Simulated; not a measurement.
## The false plateau in GW convergence: Diamond (Fd-3m, 2 atoms a cell)

Can the band sum of G0W0 be converged at a fixed screening cutoff? A test on Diamond (Fd-3m, 2 atoms a cell).

Method: G0W0 on PBE, plane waves, PAW; PAW set soft_1.

## Step 1: Set-up

The structure is cubic, space group Fd-3m (No. 227). Conventional cell: a = 3.567 Å, b = 3.567 Å, c = 3.567 Å, α = 90.00°, β = 90.00°, γ = 90.00°. C has 4 C at 1.54 Å nearest.

Coordinates:

```cif
data_structure
_symmetry_space_group_name_H-M 'Fd-3m:1'
_symmetry_Int_Tables_number 227
_cell_length_a 3.5667
_cell_length_b 3.5667
_cell_length_c 3.5667
_cell_angle_alpha 90.000
_cell_angle_beta 90.000
_cell_angle_gamma 90.000
_cell_volume 45.37
loop_
_atom_site_label
_atom_site_type_symbol
_atom_site_symmetry_multiplicity
_atom_site_Wyckoff_symbol
_atom_site_fract_x
_atom_site_fract_y
_atom_site_fract_z
_atom_site_occupancy
C1 C 8 b 0.00000 0.00000 0.50000 1
```

The cell and positions come from the Crystallography Open Database and are kept as given unless a step says otherwise.

## Step 2: 12 empty bands, screening to 50 eV

Now the one-shot GW correction: screening in the RPA, then the self-energy of the levels asked for. This step takes PAW set soft_1 files.

The input, input.yaml:

```yaml
crystal:
  lattice:
    - [0.0, 1.78337, 1.78337]
    - [1.78337, 0.0, 1.78337]
    - [1.78337, 1.78337, 0.0]
  atoms:
    - { symbol: C, position: [0.0, 0.0, 0.0] }
    - { symbol: C, position: [0.25, 0.25, 0.25] }
kpoints:
  mp_grid: { grid: [8, 8, 8] }
hamiltonian:
  xc: pbe
  pseudopotentials: { kind: paw, paw: { folder: soft_1 } }
scf:
  occupations: { method: fixed }
gw:
  n_empty_bands: 12
  ecut_chi: 50
  qp_bands: [v2, c2]
  qp_kpoints: band_edges
  screening: { model: contour_deformation }
```

Run with:

```
$ dft run input.yaml --threads 3 --pin off --max-ram 92160MiB --backend cuda --events-out ev --progress --plain --runs-dir out --devices 1 --max-vram 13GiB
```

Numbers of over 12 decimals in the logs are rounded to 6 here.

Output:

```text
GPUs: using 1 of 1 available (devices: 1).
Engine: dft, x86_64-unknown-linux-gnu
Pseudopotentials: kind: paw
Pseudopotential: C, paw, valence charge 4, recommended cutoff 420 eV (normal), soft_1/C.paw
Functional definition: PBE
  parameter kappa = 0.804
  parameter beta = 0.066725
  exchange = pbe_x(kappa = kappa, mu = beta*pi^2/3)
  correlation = pbe_c(beta = beta)
device memory: the entry about to start is reckoned to put 0.3 GiB on a device that reports 62.7 GiB free (of which the cap on the GPU budget leaves the run 13.0 GiB)
GPU FFT provider: cuFFT
GPU libraries: cuBLAS 13.8.2, cuFFT 12.4.0, cuSOLVER 12.3.4
Crystal: 2 atoms, lattice volume = 11.344 Å³
Basis set: ecut = 420 eV, 229 PW (Γ)
Bands: 8, of which v1, the nominal top of the filled ones, is band 4 counted from 1 (3 counted from 0)
Symmetry: 48 space group operations
Space group: Fd-3m (ITA 227), of the structure as read, at distance tolerance 2.2e-5 Å
k-points: 29 of 512
Non-local potential: C, projectors of the file, l = 0: 2, l = 1: 2, l = 2: 1
PAW form: soft (Blöchl's): semilocal exchange-correlation on the pseudo side does not see the compensation charge
PAW one-centre angular grid: C, 110 points (default); XC on 64 Gauss nodes
Initial density: superposition of atomic densities (chi_scale 0.1, normalization cell)
Initial wavefunctions: pseudopotential atomic-orbital guess
GPU buffer pool allocated for 5832 grid points (all kernels)
GPU transforms: local potential and band sums: pruned to the plane-wave sphere, on 18×18×18
Functional: x = pbe(κ = 0.804, μ = 0.219515), c = pbe(β = 0.066725)
SCF iter   1: F=—  HF=-502.167542 eV  |F-HF|=—  |Δ(HF+E_count)|=         —  Δρ=1.39e-1  dr2=1.54e0  ethr=3.10e-3  ⟨swp⟩=4.0  Hψ=1373  notcnv=0  defer=47
preconditioner: auto → none  [insulator: Δε(μ)=4.822 eV  Ē_g=19.616 eV  n_scr=0 (ndim 8)  ℏωp=31.2 eV  f_vac=0.000  ε∞_Penn≈3.5]
SCF iter   2: F=—  HF=-501.665307 eV  |F-HF|=—  |Δ(HF+E_count)|=   5.02e-1  Δρ=5.56e-2  dr2=2.18e-1  ethr=3.10e-3  ⟨swp⟩=2.7  Hψ=635  notcnv=0  defer=42
SCF iter   3: F=—  HF=-501.613143 eV  |F-HF|=—  |Δ(HF+E_count)|=   5.22e-2  Δρ=5.96e-3  dr2=1.30e-3  ethr=2.72e-3  ⟨swp⟩=3.0  Hψ=414  notcnv=0  defer=50
SCF iter   4: F=—  HF=-501.613647 eV  |F-HF|=—  |Δ(HF+E_count)|=   5.04e-4  Δρ=2.75e-4  dr2=3.61e-6  ethr=1.62e-5  ⟨swp⟩=2.9  Hψ=355  notcnv=0  defer=56
SCF iter   5: F=-501.613649 eV  HF=-501.613649 eV  |F-HF|=6.66e-8  |Δ(HF+E_count)|=   2.09e-6  Δρ=3.58e-5  dr2=3.50e-8  ethr=1.25e-9  ⟨swp⟩=5.0  Hψ=1115  notcnv=0
SCF 1 converged in 5 iterations: F = -501.613649 eV  dr2 = 3.50e-8
[...]
device memory: the entry about to start is reckoned to put 0.4 GiB on a device that reports 61.7 GiB free (of which the cap on the GPU budget leaves the run 13.0 GiB)
NSCF: frozen V_eff on 29 k-points, pencils in batches of 32, up to order 32
[...]
device memory: the entry about to start is reckoned to put 0.4 GiB on a device that reports 61.7 GiB free (of which the cap on the GPU budget leaves the run 13.0 GiB)
NSCF: frozen V_eff on 29 k-points, pencils in batches of 32, up to order 84
G₀W₀ screening: q 1/29
[... further progress lines ...]
SCF converged after 5 iterations
Free energy (F): -501.613649 eV
Harris-Foulkes:  -501.613649 eV  (|F-HF|=6.66e-8)
Internal energy: -501.613649 eV  (E = F + TS)
E sigma→0 (E₀):  -501.613649 eV
Fermi energy:    13.347481 eV
--- Per-component energies (eV) ---
  E_band       = 34.937870
  E_kinetic    = 179.785607
  E_local      = -110.390509  (includes V_loc(G=0)·N_el)
  E_nonlocal   = 45.822306
  E_hartree    = 26.465699
  E_xc         = -95.426043
  E_vxc        = -117.854629  (∫ρ·V_xc dr)
  E_paw        = -199.909389  (= ΣΔE_a)
  E_vpaw       = -15.356133  (= ΣTr[D̂ρ^β])
  E_aug_tail   = 0.000043  (compensation charges beyond the density's cutoff)
  E_ewald      = -347.961363
  E_smearing   = -0.000000  (= −TS)
  E_closure    = 0.000000  (closes the sum)
  Σ components = -501.613649   (vs F -501.613649, Δ=0.00e0)
--- Band table (eV; the first three rows and the last of 29) ---
  k-point 0: bands = ["-8.1402", "13.3475", "13.3475", "13.3475", "18.9397", "18.9397", "18.9397", "26.5977"]
  k-point 1: bands = ["-7.7079", "10.9318", "12.6943", "12.6943", "19.7965", "19.7965", "20.2203", "26.9709"]
  k-point 2: bands = ["-6.4242", "6.7537", "11.5977", "11.5977", "21.1373", "21.1373", "21.4784", "27.9260"]
  k-point 28: bands = ["1.3678", "1.3678", "5.0186", "5.0186", "23.9675", "23.9675", "25.6379", "25.6379"]
--- G₀W₀: contour deformation, 5 samples at zero and on the imaginary axis and 2 off it, 512 q-points, 12 empty bands' worth ---
  eigenvalues of the whole cell's RPA ε∞ on this k-mesh (on a slab, of 1 + 4πα/V) = 5.8466, 5.8466, 5.8466; static W/v taken at q = 0 is 0.171039
  bands read: the sum over 16 bands ends inside a degenerate multiplet in 4 slots, whose members it reads at an even weight; the widest, k=0: bands 16 to 18 (counted from 1) at 1/3 each
  gw.qp_kpoints: band_edges: 14 of 29 stored k-points solved, in 2 passes; an edge of the gap read off the rows below is read off those points alone
    valence top: of the k-points left out ik 10 came nearest to being solved in a further pass, in band 4 (counted from 1, as in the quasiparticle table): it holds the edge there only if its correction is more favourable than any solved in that band by at least 1.844 eV; those differ by 0.886 eV
    conduction bottom: of the k-points left out ik 13 came nearest to being solved in a further pass, in band 5 (counted from 1, as in the quasiparticle table): it holds the edge there only if its correction is more favourable than any solved in that band by at least 0.945 eV; those differ by 0.917 eV
    ik  band        ε_KS         Σx   Σc(E_QP)       V_xc       Z   E_QP_lin       E_QP  E_QP is
     0     3     13.3475   -20.0923     2.7627   -17.7677  0.8395    13.7849    13.7856  root
     0     4     13.3475   -20.0923     2.7627   -17.7677  0.8395    13.7849    13.7856  root
     0     5     18.9397   -10.2647    -4.2063   -16.3866  0.8405    20.8720    20.8553  root
     0     6     18.9397   -10.2647    -4.2063   -16.3866  0.8405    20.8720    20.8553  root
     1     3     12.6943   -20.0846     2.8815   -17.5688  0.8372    13.0594    13.0599  root
     1     4     12.6943   -20.0846     2.8815   -17.5688  0.8372    13.0594    13.0599  root
     1     5     19.7965   -10.1919    -4.4037   -16.5994  0.8379    21.8204    21.8003  root
     1     6     19.7965   -10.1919    -4.4037   -16.5994  0.8379    21.8204    21.8003  root
     2     3     11.5977   -20.3638     3.2228   -17.3785  0.8328    11.8350    11.8353  root
     2     4     11.5977   -20.3638     3.2228   -17.3785  0.8328    11.8350    11.8353  root
     2     5     21.1373    -9.6935    -4.8234   -16.6211  0.8335    23.2678    23.2415  root
     2     6     21.1373    -9.6935    -4.8234   -16.6211  0.8335    23.2678    23.2415  root
     3     3     10.8130   -20.6651     3.5091   -17.3064  0.8293    10.9633    10.9634  root
     3     4     10.8130   -20.6651     3.5091   -17.3064  0.8293    10.9633    10.9634  root
[...]
27     6     20.2221    -8.8447    -4.7214   -15.0264  0.8425    21.6936    21.6824  root
    28     3      5.0186   -20.7255     4.8283   -15.4497  0.7937     4.5692     4.5711  root
    28     4      5.0186   -20.7255     4.8283   -15.4497  0.7937     4.5692     4.5711  root
    28     5     23.9675    -7.7279    -5.3590   -14.8953  0.8282    25.8017    25.7759  root
    28     6     23.9675    -7.7279    -5.3590   -14.8953  0.8282    25.8017    25.7759  root
```

The job ended after 12 s (1 × NVIDIA H100 80GB HBM3 (shared by 6 runs) with 3 threads of AMD EPYC 7R13 (Zen 3), shared host; peak memory 0.93 GiB; 10 s of CPU time).

In the SCF lines HF is the Harris–Foulkes energy and dr2 the Hartree energy of the density residual, in eV; the loop may stop once dr2 is under the threshold and the program's other checks hold. Hψ counts applications of the Hamiltonian.

Numbers from this step:

```
bands summed                                 : 16
RPA ε∞ on this mesh (eigenvalues)            : 5.847, 5.847, 5.847
plane waves in the screening matrix          : 15
q-points in the mesh                         : 512
G0W0 gap on the mesh                         : 4.983 eV
k of the valence top                         : 0, 0, 0
k of the conduction bottom                   : 0, 0.375, 0.375
starting gap on the mesh                     : 4.141 eV
Z at the valence top                         : 0.8395
Z at the conduction bottom                   : 0.8487
least direct G0W0 gap on the computed points : 7.070 eV
```

The gap on the mesh goes from 4.14 eV to 4.98 eV, a correction of +0.84 eV. Between the two edge states, bare exchange in place of the xc potential would open the gap by 7.80 eV, and correlation takes back 6.96 eV.

## Step 3: 47 empty bands, screening to 50 eV

input.yaml: that of step 2 with these lines changed.

```diff
@@ -16,3 +16,3 @@
 gw:
-  n_empty_bands: 12
+  n_empty_bands: 47
   ecut_chi: 50
```

Output:

```text
GPUs: using 1 of 1 available (devices: 1).
[...]
GPU FFT provider: cuFFT
GPU libraries: cuBLAS 13.8.2, cuFFT 12.4.0, cuSOLVER 12.3.4
Crystal: 2 atoms, lattice volume = 11.344 Å³
Basis set: ecut = 420 eV, 229 PW (Γ)
Bands: 8, of which v1, the nominal top of the filled ones, is band 4 counted from 1 (3 counted from 0)
Symmetry: 48 space group operations
[...]
k-points: 29 of 512
[...]
1     6     19.7965   -10.1919    -4.8518   -16.5994  0.8351    21.3640    21.3522  root
[...]
28     3      5.0186   -20.7255     4.6351   -15.4497  0.7937     4.3740     4.3779  root
    28     4      5.0186   -20.7255     4.6351   -15.4497  0.7937     4.3740     4.3779  root
    28     5     23.9675    -7.7279    -5.8816   -14.8953  0.8251    25.2652    25.2533  root
    28     6     23.9675    -7.7279    -5.8816   -14.8953  0.8251    25.2652    25.2533  root
[key lines of the parts left out:]
SCF converged after 5 iterations
Free energy (F): -501.613649 eV
Fermi energy:    13.347481 eV
```

It took 13 s on 1 × NVIDIA H100 80GB HBM3 (shared by 6 runs) with 3 threads; peak memory 0.96 GiB.

Numbers from this step:

- bands summed: 51
- RPA ε∞ on this mesh (eigenvalues): 5.853, 5.853, 5.853
- plane waves in the screening matrix: 15
- G0W0 gap on the mesh: 4.923 eV
- k of the valence top: 0, 0, 0
- k of the conduction bottom: 0, 0.375, 0.375
- starting gap on the mesh: 4.141 eV
- least direct G0W0 gap on the computed points: 6.972 eV

Against the run with 8×8×8 mesh, 12 empty bands, screening to 50 eV, PAW set soft_1 files, the gap moves by −0.06 eV.

## Step 4: 25 empty bands, screening to 100 eV

Bands and screening cutoff are moved together, since each hides the error of the other.

input.yaml: that of step 3 with these lines changed.

```diff
@@ -16,4 +16,4 @@
 gw:
-  n_empty_bands: 47
-  ecut_chi: 50
+  n_empty_bands: 25
+  ecut_chi: 100
   qp_bands: [v2, c2]
```

Output:

```text
GPUs: using 1 of 1 available (devices: 1).
[...]
GPU FFT provider: cuFFT
GPU libraries: cuBLAS 13.8.2, cuFFT 12.4.0, cuSOLVER 12.3.4
Crystal: 2 atoms, lattice volume = 11.344 Å³
Basis set: ecut = 420 eV, 229 PW (Γ)
Bands: 8, of which v1, the nominal top of the filled ones, is band 4 counted from 1 (3 counted from 0)
Symmetry: 48 space group operations
[...]
k-points: 29 of 512
[...]
1     6     19.7965   -10.1919    -4.9589   -16.5994  0.8281    21.2553    21.2451  root
[...]
28     3      5.0186   -20.7255     4.4186   -15.4497  0.7906     4.1544     4.1615  root
    28     4      5.0186   -20.7255     4.4186   -15.4497  0.7906     4.1544     4.1615  root
    28     5     23.9675    -7.7279    -5.9121   -14.8953  0.8205    25.2344    25.2229  root
    28     6     23.9675    -7.7279    -5.9121   -14.8953  0.8205    25.2344    25.2229  root
[key lines of the parts left out:]
SCF converged after 5 iterations
Free energy (F): -501.613649 eV
Fermi energy:    13.347481 eV
```

Elapsed: 13 s, on 1 × NVIDIA H100 80GB HBM3 (shared by 6 runs) with 3 threads; peak memory 0.96 GiB.

The G0W0 gap on the mesh is 5.262 eV.

## Step 5: 133 empty bands, screening to 100 eV

input.yaml: that of step 4 with these lines changed.

```diff
@@ -16,3 +16,3 @@
 gw:
-  n_empty_bands: 25
+  n_empty_bands: 133
   ecut_chi: 100
```

Output:

```text
GPUs: using 1 of 1 available (devices: 1).
[...]
GPU FFT provider: cuFFT
GPU libraries: cuBLAS 13.8.2, cuFFT 12.4.0, cuSOLVER 12.3.4
Crystal: 2 atoms, lattice volume = 11.344 Å³
Basis set: ecut = 420 eV, 229 PW (Γ)
Bands: 8, of which v1, the nominal top of the filled ones, is band 4 counted from 1 (3 counted from 0)
Symmetry: 48 space group operations
[...]
k-points: 29 of 512
[...]
1     6     19.7965   -10.1919    -5.2696   -16.5994  0.8270    20.9405    20.9344  root
[...]
28     3      5.0186   -20.7255     4.2394   -15.4497  0.7905     3.9717     3.9823  root
    28     4      5.0186   -20.7255     4.2394   -15.4497  0.7905     3.9717     3.9823  root
    28     5     23.9675    -7.7279    -6.2328   -14.8953  0.8193    24.9086    24.9022  root
    28     6     23.9675    -7.7279    -6.2328   -14.8953  0.8193    24.9086    24.9022  root
[key lines of the parts left out:]
SCF converged after 5 iterations
Free energy (F): -501.613649 eV
Fermi energy:    13.347481 eV
```

Elapsed: 13 s, on 1 × NVIDIA H100 80GB HBM3 (shared by 6 runs) with 3 threads; peak memory 0.98 GiB.

The G0W0 gap on the mesh is 5.250 eV.

## Step 6: 12 empty bands, screening to 150 eV

input.yaml: that of step 5 with these lines changed.

```diff
@@ -16,4 +16,4 @@
 gw:
-  n_empty_bands: 133
-  ecut_chi: 100
+  n_empty_bands: 12
+  ecut_chi: 150
   qp_bands: [v2, c2]
```

Output:

```text
GPUs: using 1 of 1 available (devices: 1).
[...]
GPU FFT provider: cuFFT
GPU libraries: cuBLAS 13.8.2, cuFFT 12.4.0, cuSOLVER 12.3.4
Crystal: 2 atoms, lattice volume = 11.344 Å³
Basis set: ecut = 420 eV, 229 PW (Γ)
Bands: 8, of which v1, the nominal top of the filled ones, is band 4 counted from 1 (3 counted from 0)
Symmetry: 48 space group operations
[...]
k-points: 29 of 512
[...]
1     6     19.7965   -10.1919    -4.4819   -16.5994  0.8304    21.7408    21.7221  root
[...]
28     3      5.0186   -20.7255     4.6455   -15.4497  0.7917     4.3846     4.3884  root
    28     4      5.0186   -20.7255     4.6455   -15.4497  0.7917     4.3846     4.3884  root
    28     5     23.9675    -7.7279    -5.4229   -14.8953  0.8234    25.7363    25.7120  root
    28     6     23.9675    -7.7279    -5.4229   -14.8953  0.8234    25.7363    25.7120  root
[key lines of the parts left out:]
SCF converged after 5 iterations
Free energy (F): -501.613649 eV
Fermi energy:    13.347481 eV
```

Run time: 8.4 s. Hardware: 1 × NVIDIA H100 80GB HBM3 (shared by 6 runs) with 3 threads; peak memory 0.94 GiB.

The G0W0 gap on the mesh is 5.401 eV.

## Step 7: 47 empty bands, screening to 150 eV

input.yaml: that of step 6 with these lines changed.

```diff
@@ -16,3 +16,3 @@
 gw:
-  n_empty_bands: 12
+  n_empty_bands: 47
   ecut_chi: 150
```

Output:

```text
GPUs: using 1 of 1 available (devices: 1).
[...]
GPU FFT provider: cuFFT
GPU libraries: cuBLAS 13.8.2, cuFFT 12.4.0, cuSOLVER 12.3.4
Crystal: 2 atoms, lattice volume = 11.344 Å³
Basis set: ecut = 420 eV, 229 PW (Γ)
Bands: 8, of which v1, the nominal top of the filled ones, is band 4 counted from 1 (3 counted from 0)
Symmetry: 48 space group operations
[...]
k-points: 29 of 512
[...]
1     6     19.7965   -10.1919    -5.2628   -16.5994  0.8256    20.9475    20.9413  root
[...]
28     3      5.0186   -20.7255     4.1710   -15.4497  0.7900     3.9019     3.9139  root
    28     4      5.0186   -20.7255     4.1710   -15.4497  0.7900     3.9019     3.9139  root
    28     5     23.9675    -7.7279    -6.1901   -14.8953  0.8187    24.9520    24.9449  root
    28     6     23.9675    -7.7279    -6.1901   -14.8953  0.8187    24.9520    24.9449  root
[key lines of the parts left out:]
SCF converged after 5 iterations
Free energy (F): -501.613649 eV
Fermi energy:    13.347481 eV
```

It took 17 s on 1 × NVIDIA H100 80GB HBM3 (shared by 6 runs) with 3 threads; peak memory 0.96 GiB.

The G0W0 gap on the mesh is 5.404 eV.

[end of part 1 of 2]

[Paths, hosts, dates, memory and timing lines, banners, echoed tables and standing remarks are left out of the program output.]

[Logs are printed without paths, hosts, clocks, repeated set-up lines and the standing remarks that a program may print on its own settings, such as how far it seeks lower states.]

[Runs of the session that timed out or met a known fault of the program may be left out.]

[Cells called generated may have been cut or substituted from an entry of the Crystallography Open Database or the Materials Project.]

[Hosts, paths, dates, database ids (printed as entryN), source tags and the programs' standing remarks are cut or masked in the printed files.]
